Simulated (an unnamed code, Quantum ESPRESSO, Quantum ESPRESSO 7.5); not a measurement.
# STM maps of Cu(100), 3 layers, 2×2 cell, C on a bridge site

Wanted: constant-height and constant-current maps of Cu(100), 3 layers, 2×2 cell, C on a bridge site.

Method: plane-wave DFT, LDA, GBRV ultrasoft pseudopotentials (geometry and cross-check by the unnamed code with PAW datasets; geometry under PBE), in Quantum ESPRESSO 7.5.

**1. The starting structure**

The cell holds 13 atoms: 12 Cu and 1 C. Its edges and angles: a = 5.105 Å, b = 5.105 Å, c = 20.610 Å, α = 90.0°, β = 90.0°, γ = 90.0°. It derives from Cu. Vacuum lies along c.

**2. Relaxation with the unnamed code**

The geometry comes first, from a plane-wave PAW code, so that the later runs on this slab share one structure.

input.yaml reads:

```yaml
crystal:
  lattice:
    - [5.1053109602, 0.0, 0.0]
    - [0.0, 5.1053109602, 0.0]
    - [0.0, 0.0, 20.61]
  atoms:
    - { symbol: Cu, position: [0.0, 0.0, 0.3639010189] }
    - { symbol: Cu, position: [0.0, 0.5, 0.3639010189] }
    - { symbol: Cu, position: [0.5, 0.0, 0.3639010189] }
    - { symbol: Cu, position: [0.5, 0.5, 0.3639010189] }
    - { symbol: Cu, position: [0.25, 0.25, 0.4514798641] }
    - { symbol: Cu, position: [0.25, 0.75, 0.4514798641] }
    - { symbol: Cu, position: [0.75, 0.25, 0.4514798641] }
    - { symbol: Cu, position: [0.75, 0.75, 0.4514798641] }
    - { symbol: Cu, position: [0.0, 0.0, 0.5390587094] }
    - { symbol: Cu, position: [0.0, 0.5, 0.5390587094] }
    - { symbol: Cu, position: [0.5, 0.0, 0.5390587094] }
    - { symbol: Cu, position: [0.5, 0.5, 0.5390587094] }
    - { symbol: C, position: [0.25, 0.0, 0.6187468472] }
kpoints:
  mp_grid: { grid: [4, 4, 1] }
hamiltonian:
  xc: pbe
scf:
  occupations: { method: fermi_dirac, width: 0.05 }
  convergence: { dr2_threshold: 1.0e-08 }
relax:
  f_tol: 0.02
  constraints: [{ sites: [0, 1, 2, 3] }]
output:
  write_potential: true
  write_density: true
  volumetric_format: npy
```

The run is started by

```sh
dft run input.yaml --threads 4 --pin off --max-ram 8192MiB --backend cpu --events-out ev --progress --plain --runs-dir out
```

Numbers of over 12 decimals in the logs are rounded to 6 here.

The log of the run:

```text
Engine: dft, aarch64-unknown-linux-gnu
Pseudopotentials: kind: paw
Pseudopotential: Cu, paw, valence charge 19, recommended cutoff 420 eV (normal), Cu.paw
Pseudopotential: C, paw, valence charge 4, recommended cutoff 420 eV (normal), C.paw
Functional definition: PBE
  parameter kappa = 0.804
  parameter beta = 0.066725
  exchange = pbe_x(kappa = kappa, mu = beta*pi^2/3)
  correlation = pbe_c(beta = beta)
Crystal: 13 atoms, lattice volume = 537.183 Å³
Basis set: ecut = 420 eV, 10477 PW (Γ), exchange–correlation on 72×72×288 points (8 copies of the dense FFT grid, shifted against one another)
Bands: 140, of which v1, the nominal top of the filled ones, is band 116 counted from 1 (115 counted from 0)
Symmetry: 4 space group operations
Space group: Pmm2 (ITA 25), of the structure as read, at distance tolerance 8.1e-5 Å
k-points: 9 of 16
Non-local potential: Cu, projectors of the file, l = 0: 3, l = 1: 2, l = 2: 3, l = 3: 1
Non-local potential: C, projectors of the file, l = 0: 2, l = 1: 2, l = 2: 1
PAW form: soft (Blöchl's): semilocal exchange-correlation on the pseudo side does not see the compensation charge
PAW one-centre angular grid: Cu, 590 points (default); XC on 64 Gauss nodes
PAW one-centre angular grid: C, 110 points (default); XC on 64 Gauss nodes
Initial density: superposition of atomic densities (neutral atoms: chi_scale 0, normalization atom), corrected by the library's trained network
Initial wavefunctions: pseudopotential atomic-orbital guess
Functional: x = pbe(κ = 0.804, μ = 0.219515), c = pbe(β = 0.066725)
SCF iter   1: F=—  HF=-79743.661764 eV  |F-HF|=—  |Δ(HF+E_count)|=         —  Δρ=3.86e-3  dr2=3.49e-1  ethr=1.77e-3  ⟨swp⟩=9.6  Hψ=5937  notcnv=0  defer=59
preconditioner: auto → LDOS  [metal: Δε(μ)=0.002 eV  Ē_g=7.636 eV  σ=0.050 eV  W_gap=0.01  n_scr=110 (ndim 8)  ℏωp=18.7 eV  f_vac=0.650  D(μ)=8.69/eV (n_scr^D=38)  β→1.0]
SCF iter   2: F=—  HF=-79743.661841 eV  |F-HF|=—  |Δ(HF+E_count)|=   7.68e-5  Δρ=2.92e-3  dr2=5.99e-2  ethr=1.50e-4  ⟨swp⟩=2.0  Hψ=1987  notcnv=0  defer=123
SCF iter   3: F=—  HF=-79743.663163 eV  |F-HF|=—  |Δ(HF+E_count)|=   1.32e-3  Δρ=3.02e-3  dr2=3.18e-2  ethr=2.58e-5  ⟨swp⟩=2.0  Hψ=2127  notcnv=0  defer=123
SCF iter   4: F=—  HF=-79743.658327 eV  |F-HF|=—  |Δ(HF+E_count)|=   4.84e-3  Δρ=7.61e-4  dr2=3.28e-3  ethr=1.37e-5  ⟨swp⟩=2.0  Hψ=1804  notcnv=0  defer=123
SCF iter   5: F=—  HF=-79743.658571 eV  |F-HF|=—  |Δ(HF+E_count)|=   2.44e-4  Δρ=7.87e-4  dr2=2.36e-3  ethr=1.41e-6  ⟨swp⟩=3.3  Hψ=2247  notcnv=0  defer=123
SCF iter   6: F=—  HF=-79743.658348 eV  |F-HF|=—  |Δ(HF+E_count)|=   2.23e-4  Δρ=2.64e-4  dr2=4.54e-4  ethr=1.02e-6  ⟨swp⟩=2.0  Hψ=1538  notcnv=0  defer=123
SCF iter   7: F=—  HF=-79743.658395 eV  |F-HF|=—  |Δ(HF+E_count)|=   4.67e-5  Δρ=1.62e-4  dr2=1.53e-4  ethr=1.96e-7  ⟨swp⟩=2.0  Hψ=1753  notcnv=0  defer=123
SCF iter   8: F=—  HF=-79743.658359 eV  |F-HF|=—  |Δ(HF+E_count)|=   3.59e-5  Δρ=8.09e-5  dr2=4.10e-5  ethr=6.58e-8  ⟨swp⟩=2.0  Hψ=1647  notcnv=0  defer=123
SCF iter   9: F=—  HF=-79743.658382 eV  |F-HF|=—  |Δ(HF+E_count)|=   2.32e-5  Δρ=4.56e-5  dr2=1.29e-5  ethr=1.77e-8  ⟨swp⟩=2.1  Hψ=1710  notcnv=0  defer=123
SCF iter  10: F=—  HF=-79743.658648 eV  |F-HF|=—  |Δ(HF+E_count)|=   2.66e-4  Δρ=1.51e-5  dr2=1.69e-6  ethr=5.56e-9  ⟨swp⟩=2.0  Hψ=1549  notcnv=0  defer=123
SCF iter  11: F=—  HF=-79743.658650 eV  |F-HF|=—  |Δ(HF+E_count)|=   2.49e-6  Δρ=6.93e-6  dr2=2.46e-7  ethr=7.27e-10  ⟨swp⟩=2.0  Hψ=1756  notcnv=0  defer=123
SCF iter  12: F=—  HF=-79743.658651 eV  |F-HF|=—  |Δ(HF+E_count)|=   5.58e-7  Δρ=4.09e-6  dr2=7.31e-8  ethr=1.06e-10  ⟨swp⟩=2.0  Hψ=1712  notcnv=0  defer=123
SCF iter  13: F=—  HF=-79743.658651 eV  |F-HF|=—  |Δ(HF+E_count)|=   4.91e-7  Δρ=1.40e-6  dr2=1.83e-8  ethr=3.15e-11  ⟨swp⟩=2.0  Hψ=1733  notcnv=0  defer=123
SCF iter  14: F=-79743.658652 eV  HF=-79743.658652 eV  |F-HF|=9.05e-9  |Δ(HF+E_count)|=   1.46e-7  Δρ=6.98e-7  dr2=3.55e-9  ethr=4.31e-12  ⟨swp⟩=8.8  Hψ=7655  notcnv=0
SCF 1 converged in 14 iterations: F = -79743.658652 eV  dr2 = 3.55e-9
  greatest PAW one-centre occupation: 1.000 electrons in one spin orbital (limit 2), on the Cu atom at site 11 (counted from 0), in its partial waves of l = 0
relax step   1: F+E_penalty+E_count = -79743.65865165 eV  Δ(F+E_penalty+E_count) = +0.000e0 eV  max|allowed force component| = 3.094e0 eV/Å  Δτ_max = 0.0000 Å  (14 SCF iters, accepted)
Initial density: handed on by an earlier stage of this run
Initial wavefunctions: those handed on with the density
iter 1 solved again at ethr=5.34e-4 eV; its pass at ethr=3.10e-3 eV (dr2=1.24e0 eV) is discarded
SCF iter   1: F=—  HF=-79744.189552 eV  |F-HF|=—  |Δ(HF+E_count)|=         —  Δρ=9.09e-3  dr2=1.31e0  ethr=5.34e-4  ⟨swp⟩=1.1  Hψ=4042  notcnv=0  defer=123
preconditioner: auto → LDOS  [metal: Δε(μ)=0.046 eV  Ē_g=7.749 eV  σ=0.050 eV  W_gap=0.22  n_scr=110 (ndim 8)  ℏωp=18.7 eV  f_vac=0.653  D(μ)=8.03/eV (n_scr^D=38)  β→1.0]
SCF iter   2: F=—  HF=-79744.128696 eV  |F-HF|=—  |Δ(HF+E_count)|=   6.09e-2  Δρ=3.67e-3  dr2=1.11e-1  ethr=5.34e-4  ⟨swp⟩=2.0  Hψ=1829  notcnv=0  defer=123
SCF iter   3: F=—  HF=-79744.129653 eV  |F-HF|=—  |Δ(HF+E_count)|=   9.57e-4  Δρ=5.16e-3  dr2=1.13e-1  ethr=4.81e-5  ⟨swp⟩=2.4  Hψ=2347  notcnv=0  defer=123
SCF iter   4: F=—  HF=-79744.115710 eV  |F-HF|=—  |Δ(HF+E_count)|=   1.39e-2  Δρ=1.31e-3  dr2=1.93e-2  ethr=4.81e-5  ⟨swp⟩=2.0  Hψ=1935  notcnv=0  defer=123
SCF iter   5: F=—  HF=-79744.117087 eV  |F-HF|=—  |Δ(HF+E_count)|=   1.38e-3  Δρ=1.90e-3  dr2=1.37e-2  ethr=8.34e-6  ⟨swp⟩=2.7  Hψ=1975  notcnv=0  defer=123
SCF iter   6: F=—  HF=-79744.115322 eV  |F-HF|=—  |Δ(HF+E_count)|=   1.76e-3  Δρ=6.89e-4  dr2=1.93e-3  ethr=5.92e-6  ⟨swp⟩=2.1  Hψ=1719  notcnv=0  defer=123
SCF iter   7: F=—  HF=-79744.115253 eV  |F-HF|=—  |Δ(HF+E_count)|=   6.98e-5  Δρ=1.42e-4  dr2=1.04e-4  ethr=8.30e-7  ⟨swp⟩=2.0  Hψ=1781  notcnv=0  defer=123
SCF iter   8: F=—  HF=-79744.115355 eV  |F-HF|=—  |Δ(HF+E_count)|=   1.03e-4  Δρ=5.21e-5  dr2=1.61e-5  ethr=4.48e-8  ⟨swp⟩=2.1  Hψ=1761  notcnv=0  defer=123
SCF iter   9: F=—  HF=-79744.115647 eV  |F-HF|=—  |Δ(HF+E_count)|=   2.92e-4  Δρ=3.11e-5  dr2=7.68e-6  ethr=6.95e-9  ⟨swp⟩=2.3  Hψ=1723  notcnv=0  defer=123
SCF iter  10: F=—  HF=-79744.115652 eV  |F-HF|=—  |Δ(HF+E_count)|=   4.74e-6  Δρ=1.43e-5  dr2=1.63e-6  ethr=3.31e-9  ⟨swp⟩=2.0  Hψ=1700  notcnv=0  defer=123
SCF iter  11: F=—  HF=-79744.115653 eV  |F-HF|=—  |Δ(HF+E_count)|=   5.26e-7  Δρ=1.30e-5  dr2=7.82e-7  ethr=7.02e-10  ⟨swp⟩=2.1  Hψ=1727  notcnv=0  defer=123
[...]
SCF iter   8: F=—  HF=-79744.422958 eV  |F-HF|=—  |Δ(HF+E_count)|=   9.88e-5  Δρ=1.68e-4  dr2=2.10e-4  ethr=1.86e-7  ⟨swp⟩=2.0  Hψ=1600  notcnv=0  defer=129
SCF iter   9: F=—  HF=-79744.422936 eV  |F-HF|=—  |Δ(HF+E_count)|=   2.23e-5  Δρ=3.69e-5  dr2=2.43e-5  ethr=9.06e-8  ⟨swp⟩=2.0  Hψ=1487  notcnv=0  defer=129
SCF iter  10: F=—  HF=-79744.422915 eV  |F-HF|=—  |Δ(HF+E_count)|=   2.12e-5  Δρ=2.81e-5  dr2=5.22e-6  ethr=1.05e-8  ⟨swp⟩=2.0  Hψ=1752  notcnv=0  defer=129
SCF iter  11: F=—  HF=-79744.423230 eV  |F-HF|=—  |Δ(HF+E_count)|=   3.16e-4  Δρ=2.12e-5  dr2=2.31e-6  ethr=2.25e-9  ⟨swp⟩=2.0  Hψ=1747  notcnv=0  defer=129
SCF iter  12: F=—  HF=-79744.423232 eV  |F-HF|=—  |Δ(HF+E_count)|=   2.05e-6  Δρ=7.58e-6  dr2=3.67e-7  ethr=9.97e-10  ⟨swp⟩=2.0  Hψ=1698  notcnv=0  defer=129
SCF iter  13: F=—  HF=-79744.423232 eV  |F-HF|=—  |Δ(HF+E_count)|=   3.03e-8  Δρ=8.12e-6  dr2=2.79e-7  ethr=1.58e-10  ⟨swp⟩=2.9  Hψ=1900  notcnv=0  defer=129
SCF iter  14: F=—  HF=-79744.423232 eV  |F-HF|=—  |Δ(HF+E_count)|=   1.11e-7  Δρ=2.93e-6  dr2=4.49e-8  ethr=1.20e-10  ⟨swp⟩=2.0  Hψ=1663  notcnv=0  defer=129
SCF iter  15: F=-79744.423233 eV  HF=-79744.423232 eV  |F-HF|=2.16e-7  |Δ(HF+E_count)|=   1.10e-7  Δρ=1.35e-6  dr2=7.23e-9  ethr=4.31e-12  ⟨swp⟩=7.1  Hψ=8534  notcnv=0
SCF 3 converged in 15 iterations: F = -79744.423233 eV  dr2 = 7.23e-9
relax step   3: F+E_penalty+E_count = -79744.42323264 eV  Δ(F+E_penalty+E_count) = -3.076e-1 eV  max|allowed force component| = 6.420e-1 eV/Å  Δτ_max = 0.1947 Å  (15 SCF iters, accepted)
[...]
relax step   4: F+E_penalty+E_count = -79744.46186372 eV  Δ(F+E_penalty+E_count) = -3.863e-2 eV  max|allowed force component| = 2.494e-1 eV/Å  Δτ_max = 0.0573 Å  (13 SCF iters, accepted)
[...]
relax step   5: F+E_penalty+E_count = -79744.47369137 eV  Δ(F+E_penalty+E_count) = -1.183e-2 eV  max|allowed force component| = 7.779e-2 eV/Å  Δτ_max = 0.0680 Å  (13 SCF iters, accepted)
SCF iter   1: F=—  HF=-79744.473819 eV  |F-HF|=—  |Δ(HF+E_count)|=         —  Δρ=3.80e-4  dr2=5.64e-4  ethr=1.13e-6  ⟨swp⟩=3.1  Hψ=2306  notcnv=0  defer=129
preconditioner: auto → LDOS  [metal: Δε(μ)=0.030 eV  Ē_g=7.834 eV  σ=0.050 eV  W_gap=0.15  n_scr=110 (ndim 8)  ℏωp=18.7 eV  f_vac=0.659  D(μ)=8.75/eV (n_scr^D=38)  β→1.0]
SCF iter   2: F=—  HF=-79744.473716 eV  |F-HF|=—  |Δ(HF+E_count)|=   1.03e-4  Δρ=2.94e-4  dr2=2.66e-4  ethr=2.43e-7  ⟨swp⟩=2.0  Hψ=2402  notcnv=0  defer=129
SCF iter   3: F=—  HF=-79744.473747 eV  |F-HF|=—  |Δ(HF+E_count)|=   3.13e-5  Δρ=3.02e-4  dr2=3.18e-4  ethr=1.15e-7  ⟨swp⟩=2.3  Hψ=2197  notcnv=0  defer=129
SCF iter   4: F=—  HF=-79744.473703 eV  |F-HF|=—  |Δ(HF+E_count)|=   4.44e-5  Δρ=1.68e-4  dr2=1.15e-4  ethr=1.15e-7  ⟨swp⟩=2.0  Hψ=1390  notcnv=0  defer=129
SCF iter   5: F=—  HF=-79744.473698 eV  |F-HF|=—  |Δ(HF+E_count)|=   5.36e-6  Δρ=7.13e-5  dr2=2.88e-5  ethr=4.96e-8  ⟨swp⟩=2.0  Hψ=1700  notcnv=0  defer=129
SCF iter   6: F=—  HF=-79744.473685 eV  |F-HF|=—  |Δ(HF+E_count)|=   1.30e-5  Δρ=2.72e-5  dr2=8.54e-6  ethr=1.24e-8  ⟨swp⟩=2.0  Hψ=1517  notcnv=0  defer=129
SCF iter   7: F=—  HF=-79744.473982 eV  |F-HF|=—  |Δ(HF+E_count)|=   2.97e-4  Δρ=1.73e-5  dr2=2.59e-6  ethr=3.68e-9  ⟨swp⟩=2.0  Hψ=1745  notcnv=0  defer=129
SCF iter   8: F=—  HF=-79744.473982 eV  |F-HF|=—  |Δ(HF+E_count)|=   1.10e-7  Δρ=8.64e-6  dr2=9.75e-7  ethr=1.12e-9  ⟨swp⟩=2.0  Hψ=1589  notcnv=0  defer=129
SCF iter   9: F=—  HF=-79744.473982 eV  |F-HF|=—  |Δ(HF+E_count)|=   1.87e-7  Δρ=3.67e-6  dr2=1.15e-7  ethr=4.20e-10  ⟨swp⟩=2.6  Hψ=1613  notcnv=0  defer=129
SCF iter  10: F=-79744.473982 eV  HF=-79744.473982 eV  |F-HF|=2.19e-7  |Δ(HF+E_count)|=   4.40e-7  Δρ=1.11e-6  dr2=6.66e-9  ethr=4.31e-12  ⟨swp⟩=8.0  Hψ=8765  notcnv=0
SCF 6 converged in 10 iterations: F = -79744.473982 eV  dr2 = 6.66e-9
relax step   6: F+E_penalty+E_count = -79744.47398217 eV  Δ(F+E_penalty+E_count) = -2.908e-4 eV  max|allowed force component| = 1.231e-2 eV/Å  Δτ_max = 0.0031 Å  (10 SCF iters, accepted)
NSCF: frozen V_eff on 9 k-points
the band table was solved once a step of the walk had ended and its energy, with any forces and stress, was formed, with the checks that follow a solve (6650 applications of the Hamiltonian). They found nothing against the state; the energy, forces and stress were not computed again (output.eigenvalues in the input reference)
WARN: The input density's exchange-correlation potential varies sharply where the density is thin. Do not read a vacuum level from v_tot or v_xc, or from such a field of the output density. On a cell that repeats whose density bears no net charge and no dipole along the vacuum's axis use v_es (v_loc + v_h of the components); under efield.dipole_correction with no amplitude use v_es + v_field, which holds any external [...]
SCF converged after 10 iterations
Free energy (F): -79744.473982 eV
Harris-Foulkes:  -79744.473982 eV  (|F-HF|=2.19e-7)
Internal energy: -79744.409008 eV  (E = F + TS)
E sigma→0 (E₀):  -79744.441495 eV
Entropy (-TS):   -0.064974 eV (-4.998 meV/atom)
Fermi energy:    0.961615 eV
--- Per-component energies (eV) ---
  E_band       = -7905.688830
  E_kinetic    = 3672.647080
  E_local      = -403905.577365  (includes V_loc(G=0)·N_el)
  E_nonlocal   = 4718.167462
  E_hartree    = 197243.628482
  E_xc         = -1111.209719
  E_vxc        = -1430.383430  (∫ρ·V_xc dr)
  E_paw        = -20063.541033  (= ΣΔE_a)
  E_vpaw       = -5447.783918  (= ΣTr[D̂ρ^β])
  E_aug_tail   = 0.003382  (compensation charges beyond the density's cutoff)
  E_ewald      = 139701.472704
  E_smearing   = -0.064974  (= −TS)
  E_closure    = -0.000000  (closes the sum)
  Σ components = -79744.473982   (vs F -79744.473982, Δ=0.00e0)
--- Forces (eV/Å), atoms counted from 1 ---
  atom   1  Cu     0.03761757     0.00000000     0.01447779
  atom   2  Cu     0.00274850     0.00000000    -0.01810966
  atom   3  Cu    -0.03761757     0.00000000     0.01447779
  atom   4  Cu    -0.00274850     0.00000000    -0.01810966
  atom   5  Cu     0.00000000    -0.00846633     0.00606556
  atom   6  Cu     0.00000000     0.00846633     0.00606556
  atom   7  Cu     0.00000000    -0.00241051     0.01129261
  atom   8  Cu     0.00000000     0.00241051     0.01129261
  atom   9  Cu     0.01231107     0.00000000    -0.00585437
  atom  10  Cu    -0.00684521     0.00000000    -0.00320694
  atom  11  Cu    -0.01231107     0.00000000    -0.00585437
  atom  12  Cu     0.00684521     0.00000000    -0.00320694
  atom  13  C      0.00000000     0.00000000    -0.00928174
  max |Σ_I F_I| component: 4.82e-5 eV/Å
--- Band table (eV; the first three rows and the last of 9) ---
  k-point 0: bands = [... 112 lower, 0.1828, 0.6387, 0.6474, 0.6962, 0.9082, 0.9121, 1.0420, 2.5096, ... 20 higher]
  k-point 1: bands = [... 112 lower, -0.3709, 0.6344, 0.6900, 0.9887, 1.2631, 1.4398, 1.8037, 2.6217, ... 20 higher]
  k-point 2: bands = [... 112 lower, -0.3910, 0.6320, 0.9447, 1.0297, 1.8907, 1.9270, 2.0628, 2.1686, ... 20 higher]
  k-point 8: bands = [... 112 lower, -0.5461, -0.1970, 0.1481, 0.2449, 0.5063, 1.2643, 1.9281, 2.7162, ... 20 higher]
--- Relaxed structure (6 steps of the walk, 6 accepted, 0 SCFs on fresh bases) ---
  F+E_penalty+E_count = -79744.47398217 eV   max|allowed force component| = 1.231e-2 eV/Å
  atoms:
    - { symbol: Cu, position: [0.0, 0.0, 0.3639010189] }
    - { symbol: Cu, position: [0.0, 0.5, 0.3639010189] }
    - { symbol: Cu, position: [0.5, 0.0, 0.3639010189] }
    - { symbol: Cu, position: [0.5, 0.5, 0.3639010189] }
    - { symbol: Cu, position: [0.25, 0.249171, 0.450063] }
    - { symbol: Cu, position: [0.25, 0.750829, 0.450063] }
    - { symbol: Cu, position: [0.750000, 0.250202, 0.449502] }
    - { symbol: Cu, position: [0.750000, 0.749798, 0.449502] }
    - { symbol: Cu, position: [-0.017362, 0.0, 0.538278] }
    - { symbol: Cu, position: [-0.00127978, 0.5, 0.537448] }
    - { symbol: Cu, position: [0.517362, 0.0, 0.538278] }
    - { symbol: Cu, position: [0.501280, 0.5, 0.537448] }
    - { symbol: C, position: [0.25, 0.0, 0.594366] }
```

The job ended after 2.4 min (4 threads of Arm Neoverse V1, shared host; peak memory 1.8 GiB; 9 min of CPU time).

Relaxation path:

```csv
step,energy less that of the first step (eV),largest force component (eV/Å)
1,0.0000,3.0940
2,-0.4570,2.3271
3,-0.7646,0.6420
4,-0.8032,0.2494
5,-0.8150,0.0778
6,-0.8153,0.0123
```

Forces are held to the 4 operations that the run works with; a distortion that breaks them can't arise in this run.

The atoms that moved most (Å):

```csv
atom,dx,dy,dz,length
C13,0.000,0.000,-0.502,0.502
Cu9,-0.089,0.000,-0.016,0.090
Cu11,0.089,0.000,-0.016,0.090
Cu8,0.000,-0.001,-0.041,0.041
Cu7,0.000,0.001,-0.041,0.041
Cu12,0.007,0.000,-0.033,0.034
Cu10,-0.007,0.000,-0.033,0.034
Cu5,0.000,-0.004,-0.029,0.030
```

The relaxation lowers the energy by 63 meV an atom. Held were the atoms numbered 1, 2, 3 and 4; the forces quoted are those on the free ones.

Read from the output:

```
free energy             : -79744.4740 eV
energy at zero smearing : -79744.4415 eV
smearing term TS        : 0.06497 eV
Fermi energy            : 0.9616 eV
symmetry operations     : 4
```

(Part 1 of 4 ends here.)

[Logs are printed without paths, hosts, clocks, repeated set-up lines and the standing remarks that a program may print on its own settings, such as how far it seeks lower states.]

[Hosts, paths, dates, database ids (printed as entryN), source tags and the programs' standing remarks are cut or masked in the printed files.]

[Maps of the electrostatic potential energy from the unnamed code leave out the sawtooth potential of an applied field or a dipole correction, so their vacuum need not be flat; planar profiles and work functions include it.]
